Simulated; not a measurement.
# KBiO3 (model cell, started as cubic perovskite with Bi in the octahedra), mode at q = (-0.5, -0.5, -0.5) of 138.6i cm⁻¹, pattern of space group no. 140: energy from the parent against largest atomic shift, fitted and tested on a withheld row

System: KBiO3 (model cell, started as cubic perovskite with Bi in the octahedra), mode at q = (-0.5, -0.5, -0.5) of 138.6i cm⁻¹, pattern of space group no. 140, 2 K, 2 Bi and 6 O in the cell. Cell as run: a = 5.944, b = 5.944, c = 5.944 Å, angles 90.0, 60.0, 60.0°, 10 atoms. From the study “KBiO3 (model cell, started as cubic perovskite with Bi in the octahedra): a soft mode frozen in”.

Method: DFT PBEsol, scalar-relativistic, plane waves, PAW; PAW set soft_1. Settings shared by all rows: cutoff 420 eV, 8×8×8 k-mesh, Methfessel-Paxton occupations, smearing width 0.2 eV. Of the 4 patterns followed to their end from this parent, this one ends 2.41 meV/atom above the lowest, R-3c. Another end point lies within 1 meV/atom; how such a difference moves with mesh and cutoff was not tested. Each path keeps the symmetry of its pattern, so a lower phase may lie along a pattern not tried. Spin-orbit coupling is left out, which can matter for the heavy elements here. A phonon run warned that its eigensolver left some bands unconverged in a pass. The starting cell was built on a prototype and not taken from a measurement, so the phase need not exist.

The table, with one value held back:

```tsv
largest atomic shift (Å)	energy from the parent (meV/atom)
0	0.00
0.04	-0.31
0.08	?
0.14	-3.29
0.22	-6.56
0.32	-9.00
0.45	-3.80
0.6	23.79
```

**Question.** What energy from the parent should the row at largest atomic shift = 0.08 Å hold? Fit a suitable law to the other rows.

**Law.** Measured from the parent, where it is zero, the energy is expanded in even powers of the amplitude, as for a mode whose two signs are alike. In symbols, E = c2 u² + c4 u⁴ + c6 u⁶, with energy from the parent in meV/atom.

**Fit.** Least squares on 6 rows gives c2 = -176.237, c4 = 915.273 and c6 = -672.808.

```tsv
largest atomic shift (Å)	computed	fit	computed − fit
0.04	-0.31	-0.280	-0.030
0.14	-3.29	-3.108	-0.182
0.22	-6.56	-6.462	-0.098
0.32	-9.00	-9.172	0.172
0.45	-3.80	-3.743	-0.057
0.6	23.79	23.784	0.006
```

The quadratic term is negative, so the parent is unstable along this mode; the fit's minimum lies at u = 0.331 Å, 9.21 meV/atom down.

**Prediction.** At largest atomic shift = 0.08 Å the law predicts -1.091 meV/atom. The computed value is -1.19 meV/atom, 0.099 below the prediction. The row lies between fitted rows, so this is an interpolation. The miss is about equal to the rms residual of the fit, 0.113.

Wall times in the study that this comes from, which may hold more runs than are used here (PBEsol, KBiO3, cutoff 420 eV), all on 4 threads of Arm Neoverse V2, shared host:

| run | atoms | k-mesh | q-mesh | runs | wall time |
| --- | --- | --- | --- | --- | --- |
| SCF | 5 | 4×4×4 | – | 1 | 0.59 s |
| cell relaxation | 5 | 8×8×8 | – | 2 | 2.4 to 6.3 s each |
| DFPT phonons | 5 | 8×8×8 | – | 1 | 27 s |
| DFPT phonons | 5 | 8×8×8 | 4×4×4 | 1 | 10 min |
| SCF | 10 | 8×8×8 | – | 9 | 3.4 to 22 s each |

[Logs are printed without paths, hosts, clocks, repeated set-up lines and the standing remarks that a program may print on its own settings, such as how far it seeks lower states.]

[Hosts, paths, dates, database ids (printed as entryN), source tags and the programs' standing remarks are cut or masked in the printed files.]
